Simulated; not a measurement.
# Thickness series of a ZrN/WSe2/HfN junction, part 5 of 6

Aim: the conductance of ZrN/WSe2/HfN junctions as the barrier thickens. The lower electrode is ZrN rock salt(111), the upper one HfN rock salt(111); the barrier is WSe2 2H layers (two layers in the relaxed core). In the first transport cell, after relaxation, the nearest pair of electrode and barrier is Zr–Se at 2.71 Å, along the normal, at the lower face and Hf–Se at 2.67 Å, along the normal, at the upper one. All share a net of side 3.253 Å, which strains the lower electrode by +0.0 %, the upper one by +1.6 % and the barrier by -1.4 %, against typed lattice constants near PBE's. The first steps treat the bulk electrodes alone.

PBE+D3(BJ) DFT, plane waves, PAW files (the session's first sound run).

So far, transmission at the Fermi level (a spin, zone mean): step 5 (T(E) of the junction) 0.0986; step 6 (conductance on a fine mesh, 36 atoms) 0.101; step 7 (conductance on a fine mesh, atomic planes in the barrier 12, gap between the …) 8.0e-4. Also channels of the lower lead: step 5 1.38; step 6 1.37.

### 9. A repeat with changed settings

This step: PBE DFT, plane waves, PAW files; ballistic transmission by layer matching between semi-infinite leads; changed: output.transmission.e_range = [-1, 1], output.transmission.de = 0.02.

System of this step: ZrN/WSe2/HfN. The cell holds 36 atoms: 8 Zr, 14 N, 4 Se, 2 W and 8 Hf. Cell: a = 3.253 Å, b = 3.253 Å, c = 65.041 Å, α = 90.0°, β = 90.0°, γ = 120.0°. Regions: left electrode, 15 atoms (8 Zr and 7 N); barrier, 6 atoms (4 Se and 2 W); right electrode, 15 atoms (8 Hf and 7 N). Vacuum lies along c.

This run repeats an earlier one, its twin (the spectrum run, 6 atomic planes between the electrodes), with two settings changed (output.transmission.e_range, output.transmission.de; files written aside). It is meant to test what the energy window and step decide. Where the input is shown as a difference, that is against the step before, not the twin.

Input file input.yaml:

```yaml
crystal:
  lattice:
    - [3.253, 0.0, 0.0]
    - [-1.6265, 2.8171806385, 0.0]
    - [0.0, 0.0, 65.0411188461]
  atoms:
    - { symbol: Zr, position: [0.33333333, 0.66666667, 0.1076242249] }
    - { symbol: "N", position: [0.66666667, 0.33333333, 0.1277045358] }
    - { symbol: Zr, position: [0.0, 0.0, 0.1477848467] }
    - { symbol: "N", position: [0.33333333, 0.66666667, 0.1678651577] }
    - { symbol: Zr, position: [0.66666667, 0.33333333, 0.1879454686] }
    - { symbol: "N", position: [0.0, 0.0, 0.2080257795] }
    - { symbol: Zr, position: [0.33333333, 0.66666667, 0.2281060904] }
    - { symbol: "N", position: [0.66666667, 0.33333333, 0.2481864014] }
    - { symbol: Zr, position: [0.0, 0.0, 0.2682667123] }
    - { symbol: "N", position: [0.33333333, 0.66666667, 0.2883470232] }
    - { symbol: Zr, position: [0.66666667, 0.33333333, 0.3084273342] }
    - { symbol: "N", position: [0.0, 0.0, 0.3285076451] }
    - { symbol: Zr, position: [0.33333333, 0.66666667, 0.348587956] }
    - { symbol: "N", position: [0.66666667, 0.33333333, 0.368668267] }
    - { symbol: Zr, position: [0.0, 0.0, 0.3851184511] }
    - { symbol: Se, position: [0.0, 0.0, 0.4268245165] }
    - { symbol: W, position: [0.66666667, 0.33333333, 0.453252319] }
    - { symbol: Se, position: [0.0, 0.0, 0.4793276355] }
    - { symbol: Se, position: [0.66666667, 0.33333333, 0.5257292462] }
    - { symbol: W, position: [0.0, 0.0, 0.5518127172] }
    - { symbol: Se, position: [0.66666667, 0.33333333, 0.5782042375] }
    - { symbol: Hf, position: [0.66666667, 0.33333333, 0.6193063461] }
    - { symbol: "N", position: [0.0, 0.0, 0.6357459487] }
    - { symbol: Hf, position: [0.33333333, 0.66666667, 0.6554867046] }
    - { symbol: "N", position: [0.66666667, 0.33333333, 0.6752274604] }
    - { symbol: Hf, position: [0.0, 0.0, 0.6949682163] }
    - { symbol: "N", position: [0.33333333, 0.66666667, 0.7147089722] }
    - { symbol: Hf, position: [0.66666667, 0.33333333, 0.7344497281] }
    - { symbol: "N", position: [0.0, 0.0, 0.754190484] }
    - { symbol: Hf, position: [0.33333333, 0.66666667, 0.7739312399] }
    - { symbol: "N", position: [0.66666667, 0.33333333, 0.7936719957] }
    - { symbol: Hf, position: [0.0, 0.0, 0.8134127516] }
    - { symbol: "N", position: [0.33333333, 0.66666667, 0.8331535075] }
    - { symbol: Hf, position: [0.66666667, 0.33333333, 0.8528942634] }
    - { symbol: "N", position: [0.0, 0.0, 0.8726350193] }
    - { symbol: Hf, position: [0.33333333, 0.66666667, 0.8923757751] }
kpoints:
  mp_grid: { grid: [12, 12, 1] }
scf:
  occupations: { method: fermi_dirac, width: 0.1 }
  max_iter: 150
hamiltonian:
  xc: pbe
output:
  transmission:
    kmesh: [12, 12]
    e_range: [-1, 1]
    de: 0.02
    leads: [[6, 8], [28, 30]]
  dos: { projected: true, e_range: [-6, 5], de: 0.05 }
  write_potential: true
  write_density: true
  volumetric_format: npy
```

Command:

```
> dft run input.yaml --threads 4 --pin off --max-ram 10240MiB --backend cpu --events-out ev --progress --plain --runs-dir out
```

Numbers of over 12 decimals in the logs are rounded to 6 here.

What it wrote:

```text
[...]
Crystal: 36 atoms, lattice volume = 596.056 Å³
Basis set: ecut = 420 eV, 11869 PW (Γ)
Bands: 280, of which v1, the nominal top of the filled ones, is band 233 counted from 1 (232 counted from 0)
Symmetry: 6 space group operations
[...]
k-points: 19 of 144 (time reversal used)
[...]
SCF iter   1: F=—  HF=-207311.300028 eV  |F-HF|=—  |Δ(HF+E_count)|=         —  Δρ=1.08e-2  dr2=1.28e2  ethr=1.77e-3  ⟨swp⟩=6.9  Hψ=20430  notcnv=0  defer=69
[...]
SCF iter  12: F=-207310.861372 eV  HF=-207310.861372 eV  |F-HF|=2.72e-8  |Δ(HF+E_count)|=   2.50e-9  Δρ=8.46e-7  dr2=3.22e-8  ethr=2.15e-11  ⟨swp⟩=14.5  Hψ=20225  notcnv=0
SCF 1 converged in 12 iterations: F = -207310.861372 eV  dr2 = 3.22e-8
[...]
transmission: 99 of 988 steps passed
transmission: 200 of 988 steps passed
[...]
transmission: 988 of 988 steps passed
[...]
SCF converged after 12 iterations
Free energy (F): -207310.861372 eV
[...]
Internal energy: -207310.357850 eV  (E = F + TS)
E sigma→0 (E₀):  -207310.609611 eV
Entropy (-TS):   -0.503522 eV (-13.987 meV/atom)
Fermi energy:    14.817313 eV
[...]
--- Band table (eV; the first three rows and the last of 19) ---
  k-point 0: bands = [... 229 lower, 14.6769, 14.6769, 14.7012, 14.7012, 14.7650, 14.7888, 14.8815, 15.0316, ... 43 higher]
  k-point 1: bands = [... 229 lower, 14.5937, 14.6429, 14.6785, 14.8187, 14.8442, 14.8922, 14.9474, 14.9532, ... 43 higher]
  k-point 2: bands = [... 229 lower, 14.2805, 14.5432, 14.5800, 14.9508, 14.9771, 15.0723, 15.1246, 15.2592, ... 43 higher]
  k-point 18: bands = [... 229 lower, 14.8675, 15.2396, 15.2438, 15.3595, 15.4125, 15.4735, 15.4882, 15.5737, ... 43 higher]
--- Transmission ---
  basis      : 85 plane waves across, 52 finite elements along
  points     : 19, standing for a mesh of 12 x 12
[...]
filled         : 4.0 meV under the level at which it is neutral
    channels       : 1.375000e0 a spin
[...]
slowest decay  : 0.2917 /Å at (0.3333, 0.3333)
[...]
filled         : 15.4 meV under the level at which it is neutral
    channels       : 1.291667e0 a spin
[...]
slowest decay  : 0.2458 /Å at (0.3333, 0.3333)
  junction   : crystal 0 to crystal 1, 17.31 to 47.64 Å
    transmission   : 9.856512e-2 a spin
[...]
resistance     : 1.1867e-2 Ω µm² beyond half of each lead's own
```

Run time: 7 min. Hardware: 4 threads of Arm Neoverse V1, shared host; peak memory 5.7 GiB.

Numbers from this step:

```yaml
free_energy: -207310.8614 eV
fermi_energy: 14.82 eV
transmission_at_the_fermi_level_a_spin_zone_mean: 0.09857
channels_of_the_lower_lead: 1.375
channels_of_the_upper_lead: 1.292
potential_step_in_the_upper_lead: 47.6 meV
ballistic_conductance_of_the_upper_lead: 1.11e15 S/m²
junction_conductance: 7.84e13 S/m²
error_estimates_by_source_in_the_log_s_order: 0.6, 0, 39.1, 59.8, 0.6 %
resistance_area_product_beyond_the_leads: 0.01187 Ω um²
```

One spin. Table of transmission, zone mean by energy, zero at the Fermi level:

energy (eV), transmission, zone mean and a bar:
```
   -1.000      0.000 
   -0.900      0.000 
   -0.800      0.001 
   -0.700      0.003 
   -0.600      0.052 #####
   -0.500      0.067 #######
   -0.400      0.037 ####
   -0.300      0.052 #####
   -0.200      0.070 #######
   -0.100      0.072 #######
    0.000      0.099 ##########
    0.100      0.102 ##########
    0.160      0.105 ###########
    0.200      0.093 #########
    0.300      0.089 #########
    0.400      0.085 #########
    0.500      0.071 #######
    0.600      0.070 #######
    0.700      0.086 #########
    0.800      0.090 #########
    0.900      0.188 ###################
    1.000      0.298 ##############################
```

One spin. Open channels, zone mean against energy, zero at the Fermi level:

```tsv
energy (eV)	lower lead	upper lead
-1.0000	0.812	0.812
-0.9600	0.812	0.812
-0.9000	0.812	0.812
-0.8600	0.812	0.979
-0.8000	0.938	1.02
-0.7600	0.938	1.02
-0.7000	1.02	1.10
-0.6600	1.02	1.10
-0.6000	1.10	1.10
-0.5600	1.10	1.10
-0.5000	1.10	1.12
-0.4600	1.12	1.20
-0.4000	1.20	1.20
-0.3600	1.20	1.28
-0.3000	1.20	1.33
-0.2600	1.33	1.33
-0.2000	1.33	1.33
-0.1600	1.33	1.33
-0.1000	1.29	1.28
-0.0600	1.33	1.28
0.0000	1.38	1.29
0.0600	1.38	1.33
0.1000	1.38	1.33
0.1600	1.38	1.33
0.2000	1.5	1.46
0.2400	1.42	1.42
0.3000	1.42	1.42
0.3600	1.42	1.42
0.4000	1.5	1.46
0.4400	1.54	1.46
0.5000	1.58	1.54
0.5400	1.67	1.62
0.6000	1.71	1.62
0.6400	1.75	1.62
0.7000	1.71	1.67
0.7400	1.71	1.67
0.8000	1.71	1.67
0.8600	1.71	1.67
0.9000	1.71	1.67
0.9600	1.75	1.71
1.0000	1.75	1.71
```

Transmission over k1 and k2. At 0.0000 eV from the Fermi level; zeros and values more than six decades under the largest are shown at that floor.

log10 of the mean of each cell; the least values stand at a floor. Values, 12 rows by 12 columns:
```
-2.5 -3.3 -3.1 -0.5 -0.5 -3.1 -3.3 -2.5 -0.3 -2.4 -2.4 -0.3
-2.7 -3.1 -3.0 -2.1 -0.3 -2.1 -3.0 -3.1 -2.7 -2.4 -6.3 -2.4
-1.6 -0.5 -2.1 -2.2 -0.5 -0.5 -2.2 -2.1 -0.5 -1.6 -2.4 -2.4
-2.7 -0.5 -0.3 -0.5 -2.0 -1.8 -2.0 -0.5 -0.3 -0.5 -2.7 -0.3
-2.5 -3.1 -2.1 -0.5 -1.8 -3.8 -3.8 -1.8 -0.5 -2.1 -3.1 -2.5
-5.0 -3.3 -3.0 -2.2 -2.0 -3.8 -5.9 -3.8 -2.0 -2.2 -3.0 -3.3
-2.5 -2.5 -3.1 -2.1 -0.5 -1.8 -3.8 -3.8 -1.8 -0.5 -2.1 -3.1
-2.7 -0.3 -2.7 -0.5 -0.3 -0.5 -2.0 -1.8 -2.0 -0.5 -0.3 -0.5
-1.6 -2.4 -2.4 -1.6 -0.5 -2.1 -2.2 -0.5 -0.5 -2.2 -2.1 -0.5
-2.7 -2.4 -6.3 -2.4 -2.7 -3.1 -3.0 -2.1 -0.3 -2.1 -3.0 -3.1
-2.5 -0.3 -2.4 -2.4 -0.3 -2.5 -3.3 -3.1 -0.5 -0.5 -3.1 -3.3
-5.0 -2.5 -2.7 -1.6 -2.7 -2.5 -5.0 -2.5 -2.7 -1.6 -2.7 -2.5
```
Columns: k1 (b1) from -0.5 to 0.417; rows upwards: k2 (b2) from -0.5 to 0.417.

Open channels of the lower lead over k1 and k2. At 0.0000 eV from the Fermi level.

Ten even steps from '_' (0.00) to '@' (3.00):
```
------****--------------
--------**----------__--
****----****----****----
--******--**--******----
------****@@@@****------
----------@@@@@@--------
--------****@@@@****----
------******--**--******
**----****----****----**
----__----------**------
----------------****----
------**----------**----
```
Columns: k1 (b1) from -0.5 to 0.417; rows upwards: k2 (b2) from -0.5 to 0.417.

Open channels of the upper lead over k1 and k2. At 0.0000 eV from the Fermi level.

Ten even steps from '_' (0.00) to '@' (3.00):
```
------****--------------
--------**----------__--
****----****----****----
--******------******----
------**--****--**------
----------**@@**--------
--------**--****--**----
------******------******
**----****----****----**
----__----------**------
----------------****----
------**----------**----
```
Columns: k1 (b1) from -0.5 to 0.417; rows upwards: k2 (b2) from -0.5 to 0.417.

Projected DOS an atom over height of the atomic layer and energy from the Fermi level. Layers: Zr N Zr N Zr N Zr N Zr N Zr N Zr N Zr Se W Se Se W Se Hf N Hf N Hf N Hf N Hf N Hf N Hf N Hf; projections on atoms miss part of the total, and the computed bands can run out at the top of the range; a column is the mean of 3 neighbouring layers, the last of those left over.

Values in states/eV, 22 rows by 12 columns, each cell a mean:
```
1.17 0.71 1.12 0.73 0.86 0.48 0.46 0.73 0.60 0.91 0.69 1.10
1.28 0.77 1.15 0.63 0.93 0.62 0.68 0.75 0.49 0.80 0.48 0.87
0.95 0.46 0.77 0.47 0.77 0.83 0.85 0.63 0.42 0.72 0.40 0.76
0.91 0.38 0.71 0.42 0.66 1.15 1.19 0.56 0.35 0.55 0.33 0.70
0.73 0.33 0.50 0.37 0.52 1.07 1.05 0.51 0.36 0.47 0.32 0.74
0.62 0.31 0.48 0.35 0.49 0.59 0.53 0.41 0.27 0.38 0.27 0.46
0.50 0.32 0.46 0.31 0.40 0.20 0.18 0.43 0.33 0.45 0.32 0.49
0.79 0.29 0.37 0.30 0.45 0.16 0.15 0.41 0.25 0.33 0.25 0.64
0.70 0.25 0.36 0.21 0.78 0.21 0.20 0.68 0.19 0.33 0.22 0.61
0.70 0.22 0.33 0.22 0.54 0.09 0.12 0.58 0.21 0.32 0.21 0.67
0.49 0.12 0.22 0.12 0.31 0.16 0.16 0.29 0.11 0.22 0.11 0.40
0.33 0.15 0.20 0.15 0.34 0.57 0.61 0.34 0.14 0.20 0.15 0.50
0.16 0.11 0.10 0.12 0.19 0.86 0.83 0.18 0.10 0.10 0.09 0.15
0.08 0.08 0.09 0.09 0.10 0.60 0.61 0.11 0.08 0.09 0.08 0.10
0.03 0.03 0.04 0.03 0.05 0.90 0.88 0.08 0.06 0.07 0.05 0.05
0.04 0.14 0.12 0.13 0.06 0.81 0.78 0.06 0.05 0.06 0.05 0.03
0.19 0.46 0.33 0.44 0.16 0.94 0.96 0.07 0.13 0.12 0.13 0.05
0.48 0.75 0.52 0.80 0.29 0.83 0.84 0.17 0.48 0.34 0.50 0.23
0.99 1.23 1.07 1.46 0.69 0.55 0.50 0.29 0.77 0.50 0.72 0.51
1.35 1.71 1.39 1.73 1.23 0.66 0.61 0.58 1.03 0.74 0.91 0.91
1.17 1.36 1.06 1.12 1.28 0.64 0.79 1.34 1.85 1.55 1.78 1.30
0.41 0.54 0.46 0.58 0.81 0.75 0.61 0.96 1.13 0.93 1.39 0.73
```
Columns: height of the atomic layer (Å) from 8.31 to 56.8 (not evenly spaced); rows upwards: energy from the Fermi level (eV) from -6 to 3.4.

The transmission at the Fermi level, both spins, is 0.197 against 0.197 in the twin: no change within 1 %.

(Part 5 of 6 ends here.)

[Logs are printed without paths, hosts, clocks, repeated set-up lines and the standing remarks that a program may print on its own settings, such as how far it seeks lower states.]

[Hosts, paths, dates, database ids (printed as entryN), source tags and the programs' standing remarks are cut or masked in the printed files.]
